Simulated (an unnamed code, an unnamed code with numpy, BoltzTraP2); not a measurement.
# Band extrema and thermoelectric coefficients of CdSnS2 (invented, CuAu-ordered zincblende type), part 2 of 2

How do electrons and holes move in CdSnS2 (invented, CuAu-ordered zincblende type)? Find the band edges, their curvature and the transport coefficients against doping.

unnamed code; DFT PBEsol, scalar-relativistic, plane waves, PAW.

So far, gap on the ground-state mesh (eV): step 3 (rough relaxation) 0.458; step 4 (relaxing the structure) 0.540; step 5 (tight relaxation) 0.540; step 9 (curvature at the band edges) 0.540.

**10. Transport from the interpolated bands**

The bands are interpolated by star functions and summed on a fine mesh. With rigid bands and one relaxation time τ, the Seebeck coefficient is free of τ and the conductivities scale with it.

This step: DFT PBEsol, scalar-relativistic, plane waves, PAW (unnamed code with numpy post-processing).

This step gave:

| Item | Value |
| --- | --- |
| hole density-of-states mass at 300 K | 0.814 m_e, all valleys |
| electron density-of-states mass at 300 K | 0.761 m_e, all valleys; rough where light |
| gap used | 0.54 eV |

Rigid bands, constant relaxation time; rows that the mesh does not resolve are left out; y agrees with x. Transport, by row, the first 40 of 48 rows:

```tsv
T (K)	doping (cm^-3, + holes)	mu - E_VBM (eV)	S x (uV/K)	S z (uV/K)	sigma/tau x (1/(Ω m s))	sigma/tau z (1/(Ω m s))	kappa_e/tau x (W/(m K s))	kappa_e/tau z (W/(m K s))	S² sigma/tau x (W/(m K² s))	S² sigma/tau z (W/(m K² s))	R_H, B along z (cm³/C)	Lorenz number (1e-8 V²/K²)	conductivity mass (m_e)	minority/majority carriers	mean S with tau ~ 1/DOS (uV/K)
300	-1.00e21	0.8189	-41.4	-40.2	5.05e19	6.91e19	3.58e14	4.87e14	8.66e10	1.11e11	-0.00555	2.36	0.497	3.20e-16	-19.2
300	-3.00e20	0.6821	-86.1	-84.1	1.66e19	2.34e19	1.10e14	1.54e14	1.23e11	1.65e11	-0.0184	2.2	0.448	2.10e-13	-52.4
300	-1.00e20	0.6143	-144.7	-143.1	5.84e18	8.33e18	3.78e13	5.32e13	1.22e11	1.71e11	-0.0566	2.14	0.423	8.80e-12	-82.6
300	-3.00e19	0.5654	-221.9	-220.8	1.83e18	2.62e18	1.21e13	1.70e13	9.01e10	1.28e11	-0.189	2.18	0.404	1.90e-10	-133.2
300	-1.00e19	0.5306	-303.4	-302.6	6.23e17	8.92e17	4.17e12	5.90e12	5.73e10	8.17e10	-0.566	2.22	0.395	2.20e-9	-206.3
300	-3.00e18	0.4969	-401.4	-400.7	1.88e17	2.70e17	1.27e12	1.80e12	3.04e10	4.34e10	-1.88	2.24	0.392	2.80e-8	-301.8
300	-1.00e18	0.4677	-494.3	-493.6	6.30e16	9.03e16	4.26e11	6.02e11	1.54e10	2.20e10	-5.64	2.24	0.391	2.60e-7	-394.1
300	-1.00e17	0.4078	-691.8	-691.1	6.31e15	9.04e15	4.28e10	6.05e10	3.02e9	4.32e9	-56.4	2.25	0.39	2.60e-5	-591.3
300	1.00e17	0.1348	664.7	662	2.72e15	5.09e15	1.61e10	2.92e10	1.20e9	2.23e9	62.2	1.94	0.802	2.60e-5	611.7
300	1.00e18	0.0748	466.8	464.1	2.72e16	5.09e16	1.59e11	2.89e11	5.93e9	1.10e10	6.23	1.92	0.803	2.60e-7	414
300	3.00e18	0.0455	373.1	370.3	8.15e16	1.52e17	4.78e11	8.72e11	1.13e10	2.09e10	2.08	1.93	0.804	2.70e-8	320.6
300	1.00e19	0.011	272.6	269.8	2.70e17	5.05e17	1.62e12	2.95e12	2.01e10	3.67e10	0.622	1.97	0.808	2.20e-9	221.3
300	3.00e19	-0.0266	186.9	183.9	8.02e17	1.49e18	5.06e12	9.19e12	2.80e10	5.03e10	0.207	2.08	0.821	1.70e-10	137.7
300	1.00e20	-0.0864	111.8	108.5	2.56e18	4.66e18	1.87e13	3.39e13	3.20e10	5.48e10	0.0614	2.43	0.864	5.00e-12	61.7
300	3.00e20	-0.1691	90.1	91.2	6.92e18	1.22e19	6.49e13	1.16e14	5.61e10	1.02e11	0.0187	3.15	0.973	6.80e-14	-0.4
300	1.00e21	-0.2533	100.6	95.9	2.00e19	3.64e19	1.56e14	2.60e14	2.02e11	3.35e11	0.0035	2.49	1.11	7.80e-16	-24.4
600	-1.00e21	0.8077	-82.1	-78.5	4.92e19	6.68e19	6.55e14	8.68e14	3.32e11	4.12e11	-0.00561	2.19	0.511	1.10e-8	-40.2
600	-3.00e20	0.6615	-149.6	-146.6	1.61e19	2.24e19	1.96e14	2.67e14	3.60e11	4.81e11	-0.0186	2.01	0.465	6.10e-7	-96.9
600	-1.00e20	0.5758	-227.9	-224.9	5.56e18	7.81e18	6.60e13	9.06e13	2.89e11	3.95e11	-0.0561	1.96	0.447	9.60e-6	-157.7
600	-3.00e19	0.5022	-323.1	-320.3	1.70e18	2.40e18	2.02e13	2.79e13	1.77e11	2.46e11	-0.188	1.96	0.438	1.30e-4	-241.2
600	-1.00e19	0.442	-414.1	-411.1	5.71e17	8.06e17	7.13e12	9.96e12	9.78e10	1.36e11	-0.562	2.07	0.435	0.0013	-327.7
600	-3.00e18	0.3792	-508.1	-503.1	1.75e17	2.47e17	3.28e12	5.01e12	4.51e10	6.26e10	-1.83	3.23	0.431	0.014	-418.2
600	-1.00e18	0.327	-543.2	-525.3	6.67e16	9.53e16	3.99e12	6.73e12	1.97e10	2.63e10	-4.54	10.7	-	0.11	-441.2
600	-1.00e17	0.2758	-348.9	-281.8	3.14e16	4.73e16	7.18e12	1.19e13	3.82e9	3.76e9	-6.73	39.8	-	0.76	-217
600	1.00e17	0.2616	-212.7	-132.4	2.80e16	4.36e16	7.96e12	1.29e13	1.27e9	7.64e8	-5.66	48.2	-	0.76	-85.8
600	1.00e18	0.2103	324.2	369.8	3.35e16	5.79e16	6.89e12	1.01e13	3.52e9	7.92e9	1.35	31.9	-	0.11	319
600	3.00e18	0.1581	473.7	476.3	7.53e16	1.35e17	4.15e12	6.21e12	1.69e10	3.07e10	1.62	8.47	0.9	0.014	382.7
600	1.00e19	0.095	414.6	408.3	2.40e17	4.32e17	5.26e12	8.62e12	4.12e10	7.20e10	0.562	3.5	0.929	0.0013	306.2
600	3.00e19	0.0341	330.4	323.1	7.08e17	1.27e18	1.34e13	2.25e13	7.73e10	1.33e11	0.188	3.06	0.943	1.30e-4	217.4
600	1.00e20	-0.0405	248.2	240.7	2.28e18	4.06e18	4.31e13	7.19e13	1.40e11	2.35e11	0.054	3.06	0.982	9.20e-6	124.5
600	3.00e20	-0.1207	198.3	190.1	6.34e18	1.11e19	1.15e14	1.86e14	2.49e11	4.02e11	0.0157	2.91	1.07	6.50e-7	52.1
600	1.00e21	-0.2185	157.7	145.7	1.88e19	3.22e19	2.60e14	4.02e14	4.68e11	6.83e11	0.00311	2.2	1.21	2.90e-8	6.8
900	-1.00e21	0.7877	-117.1	-112.1	4.74e19	6.36e19	8.70e14	1.14e15	6.50e11	7.99e11	-0.00568	2.02	0.534	7.20e-6	-62.6
900	-3.00e20	0.6263	-196.6	-192.1	1.54e19	2.11e19	2.68e14	3.57e14	5.94e11	7.79e11	-0.0188	1.91	0.489	1.90e-4	-133.9
900	-1.00e20	0.5187	-280.9	-276.3	5.28e18	7.31e18	9.52e13	1.29e14	4.16e11	5.58e11	-0.0562	1.99	0.474	0.0023	-209.3
900	-3.00e19	0.419	-368.1	-361.3	1.66e18	2.31e18	4.72e13	6.94e13	2.25e11	3.01e11	-0.179	3.24	0.464	0.027	-291.8
900	-1.00e19	0.3446	-387.2	-368.9	6.94e17	9.78e17	5.88e13	9.29e13	1.04e11	1.33e11	-0.399	9.89	-	0.18	-314.2
900	-3.00e18	0.2996	-309.7	-272.6	4.45e17	6.45e17	8.14e13	1.28e14	4.27e10	4.79e10	-0.523	21	-	0.56	-250.9
900	-1.00e18	0.2847	-256.4	-212	3.98e17	5.85e17	8.94e13	1.39e14	2.62e10	2.63e10	-0.524	25.6	-	0.82	-207.4
900	-1.00e17	0.2779	-226.8	-179.4	3.82e17	5.65e17	9.28e13	1.44e14	1.96e10	1.82e10	-0.513	27.5	-	0.98	-183.6
```

Mean of the diagonal. Table of Seebeck coefficient by p-type doping:

```tsv
p-type doping (cm^-3)	300 K (μV/K)	600 K (μV/K)	900 K (μV/K)
1.0e17	664	-186	-204
1.0e18	466	339	-170
3.0e18	372	474	-87.2
1.0e19	272	412	170
3.0e19	186	328	364
1.0e20	111	246	335
3.0e20	90.4	196	265
1.0e21	99	154	191
```

The density of states has structure finer than the step of the table below, so its rows give means over 0.1 eV, whole bins alone (the curve runs from -1.5 to 2.02 eV). Peaks (eV: height): -0.40: 4.26, 1.52: 3.70, 1.86: 3.18.

The density of states by energy, zero at the valence-band maximum; means over each step:

```tsv
energy (eV)	density of states (states/eV/cell)
-1.4	0.203
-1.3	0.303
-1.2	0.418
-1.1	0.613
-1.0	0.915
-0.9	1.24
-0.8	1.41
-0.7	1.67
-0.6	2.14
-0.5	3.01
-0.4	4.05
-0.3	2.96
-0.2	0.583
-0.1	0.196
0.0	0.0432
0.1	0
0.2	0
0.3	0
0.4	0
0.5	0.00380
0.6	0.187
0.7	0.481
0.8	0.694
0.9	0.941
1.0	1.32
1.1	1.62
1.2	2.00
1.3	2.48
1.4	3.08
1.5	3.47
1.6	2.98
1.7	2.59
1.8	2.36
1.9	2.51
```

The hot, lightly doped rows show conduction by both carriers. Its onset is set by the gap, which a semilocal level does not get right.

Settings: bands on 14×14×10 points, 1388 star functions (5 a point), sums on 81×81×55; no shift of the gap.

The thermal density-of-states mass of electrons, 0.76 mₑ, differs from 0.58 mₑ from the curvature and the valley count: further valleys within a few kT add their states.

**11. The same bands in BoltzTraP2**

A public code on the same bands checks the own sums.

This step: DFT PBEsol, scalar-relativistic, plane waves, PAW; rigid bands, constant relaxation time (BoltzTraP2 26.3.1).

Run with:

```console
btp2 -vv -n 2 interpolate -m 5 -e -0.1 -E 0.1 boltztrap.boltztrap
btp2 -vv -n 2 integrate interpolation.bt2 300:1000:300
```

Wall time 3.9 s (2 threads of Arm Neoverse V2, shared host); peak memory 0.69 GiB.

Resolved: 1.6 or more steps of the interpolation mesh to the thermal or Fermi wavevector, and some 400 points in the thermal shell; interpolated between the rows of .condtens and .halltens to the stated doping; y agrees with x. Transport, by row:

```tsv
T (K)	doping (cm^-3, + holes)	mu - E_VBM (eV)	S x (uV/K)	S z (uV/K)	sigma/tau x (1/(Ω m s))	sigma/tau z (1/(Ω m s))	kappa_e/tau x (W/(m K s))	kappa_e/tau z (W/(m K s))	R_H xyz, B along z (cm³/C)	resolved by the mesh
300	-1.00e21	0.8188	-42.6	-40.9	5.04e19	7.04e19	3.57e14	4.73e14	-0.00554	no
300	-3.00e20	0.6817	-86.2	-85.5	1.64e19	2.34e19	1.11e14	1.51e14	-0.0187	no
300	-1.00e20	0.6138	-141.4	-142.3	5.97e18	8.15e18	3.76e13	5.45e13	-0.0559	no
300	-3.00e19	0.5656	-222.5	-218.3	1.89e18	2.66e18	1.18e13	1.70e13	-0.186	no
300	-1.00e19	0.5311	-307.5	-301.5	6.41e17	9.12e17	3.96e12	5.84e12	-0.557	no
300	-1.00e18	0.4684	-502.1	-491.4	6.41e16	9.30e16	3.92e11	6.10e11	-5.62	no
300	1.00e18	0.0729	471.5	468.2	2.81e16	5.17e16	1.56e11	2.78e11	6	yes
300	1.00e19	0.0092	276.6	272.4	2.82e17	5.17e17	1.59e12	2.85e12	0.597	yes
300	3.00e19	-0.028	188.4	183.4	8.38e17	1.52e18	4.96e12	9.02e12	0.198	no
300	1.00e20	-0.0863	108.7	108.1	2.62e18	4.58e18	1.86e13	3.41e13	0.0601	no
300	3.00e20	-0.1691	90.9	90.8	6.79e18	1.21e19	6.53e13	1.18e14	0.0191	yes
300	1.00e21	-0.2536	101.8	97.4	2.00e19	3.67e19	1.54e14	2.61e14	0.00347	yes
600	-1.00e21	0.8075	-82.4	-78.4	4.92e19	6.70e19	6.53e14	8.66e14	-0.00561	yes
600	-3.00e20	0.6612	-149	-147.3	1.61e19	2.23e19	1.97e14	2.66e14	-0.0187	no
600	-1.00e20	0.5755	-226.4	-225.5	5.59e18	7.76e18	6.64e13	9.05e13	-0.0562	yes
600	-3.00e19	0.502	-321.9	-320.4	1.72e18	2.39e18	2.02e13	2.79e13	-0.187	yes
600	-1.00e19	0.4419	-413.1	-411.1	5.77e17	8.05e17	7.10e12	9.99e12	-0.561	yes
600	-1.00e18	0.327	-542.2	-525	6.74e16	9.53e16	3.98e12	6.68e12	-4.53	yes
600	1.00e18	0.2094	325.7	371.7	3.40e16	5.80e16	6.87e12	1.00e13	1.29	yes
600	1.00e19	0.0942	413.7	409.3	2.43e17	4.33e17	5.26e12	8.60e12	0.554	yes
600	3.00e19	0.0335	329.1	323.9	7.18e17	1.28e18	1.35e13	2.25e13	0.185	yes
600	1.00e20	-0.0408	246.5	241.4	2.30e18	4.05e18	4.35e13	7.20e13	0.0537	yes
600	3.00e20	-0.1208	197.7	191.1	6.33e18	1.11e19	1.16e14	1.86e14	0.0157	yes
600	1.00e21	-0.2187	158.1	146.2	1.88e19	3.23e19	2.59e14	4.00e14	0.0031	yes
900	-1.00e21	0.7875	-117.2	-112	4.74e19	6.37e19	8.69e14	1.14e15	-0.00569	yes
900	-3.00e20	0.626	-196.2	-192.5	1.54e19	2.11e19	2.69e14	3.55e14	-0.0188	no
900	-1.00e20	0.5184	-280.1	-276.7	5.29e18	7.29e18	9.58e13	1.29e14	-0.0563	yes
900	-3.00e19	0.4187	-367.3	-361.7	1.66e18	2.30e18	4.74e13	6.93e13	-0.179	yes
900	-1.00e19	0.3444	-386	-368.6	6.97e17	9.78e17	5.89e13	9.29e13	-0.399	yes
900	-1.00e18	0.2844	-254.2	-210.1	4.01e17	5.85e17	8.94e13	1.39e14	-0.522	no
900	1.00e18	0.2653	-164.6	-113	3.61e17	5.38e17	9.81e13	1.50e14	-0.472	no
900	1.00e19	0.2095	157.2	198.1	3.65e17	5.85e17	9.76e13	1.40e14	-0.094	yes
900	3.00e19	0.1361	363.1	364.6	6.69e17	1.12e18	6.35e13	8.88e13	0.0913	yes
900	1.00e20	0.0398	339	327.1	2.00e18	3.39e18	6.02e13	8.87e13	0.0398	yes
900	3.00e20	-0.0565	269.1	255.2	5.70e18	9.57e18	1.22e14	1.83e14	0.0121	yes
900	1.00e21	-0.175	196.1	180.3	1.76e19	2.86e19	2.96e14	4.34e14	0.00245	yes
```

Where its mesh resolves the carriers it lies within 5 µV/K of the own sums, in the mean over directions.

**12. Results**

| Quantity | Value |
| --- | --- |
| gap | 0.540 eV, indirect |
| valence-band maximum | A |
| conduction-band minimum | R |
| electron masses (mₑ) | 0.276, 0.291, 0.615 |
| electron valleys | 2 |
| hole masses (mₑ) | 0.508, 0.978, 0.978 |
| Seebeck coefficient at 300 K, n-type 1e19 cm⁻³ (x, y, z) | -303, -303, -303 µV/K |
| Seebeck coefficient at 300 K, p-type 1e19 cm⁻³ (x, y, z) | 273, 273, 270 µV/K |

**Reading.** CdSnS2 (invented, CuAu-ordered zincblende type) has an indirect gap of 0.54 eV at this level, from A to R, with conductivity masses of 0.35 mₑ (from the curvature) for electrons and 0.75 mₑ for holes. The conduction valley is anisotropic: its heaviest mass is 2.2 times its lightest. A second conduction valley lies only 0.039 eV higher, within a few kT at 300 K, so it holds a share of the electrons that grows with its mass, and the mass of the lowest valley alone does not describe them. At 1e20 cm⁻³ and 300 K the power factor over τ is larger for electrons, by a factor of 3.5; equal relaxation times are assumed, which favours heavy bands. At low doping and high temperature, carriers excited across this gap cut the Seebeck coefficient and raise the Lorenz number. BoltzTraP2 and the finer own interpolation differ by 0 µV/K in the median over 24 shared points, 4 at most. Between 1e17 and 1e18 cm⁻³ the Seebeck coefficient of holes falls by 198 µV/K, the (k/e) ln 10 = 198 µV/K a decade of a non-degenerate gas. The Lorenz number goes from 1.94 there (1.86 for one parabolic band at constant τ) to 2.49 at 1e21 cm⁻³, near the degenerate limit of 2.44, in 1e-8 V²/K². At 300 K and 1e18 cm⁻³ the electrons give a Lorenz number of 2.24e-8 V²/K², against 1.86e-8 for one parabolic band: non-parabolic or further bands raise it, and so does an edge that the interpolation resolves poorly, so the value is rough. Semilocal functionals usually give gaps that are too small, and light masses that are too light along with them. Spin–orbit coupling is left out, which can shift and split bands of the heavier elements. The structure was built on a prototype and is not known to exist; its stability against other structures was not tested.

[Launcher and loader lines and one remark on files are left out of these logs.]

[Logs are printed without paths, hosts, clocks, repeated set-up lines and the standing remarks that a program may print on its own settings, such as how far it seeks lower states.]

[Hosts, paths, dates, database ids (printed as entryN), source tags and the programs' standing remarks are cut or masked in the printed files.]
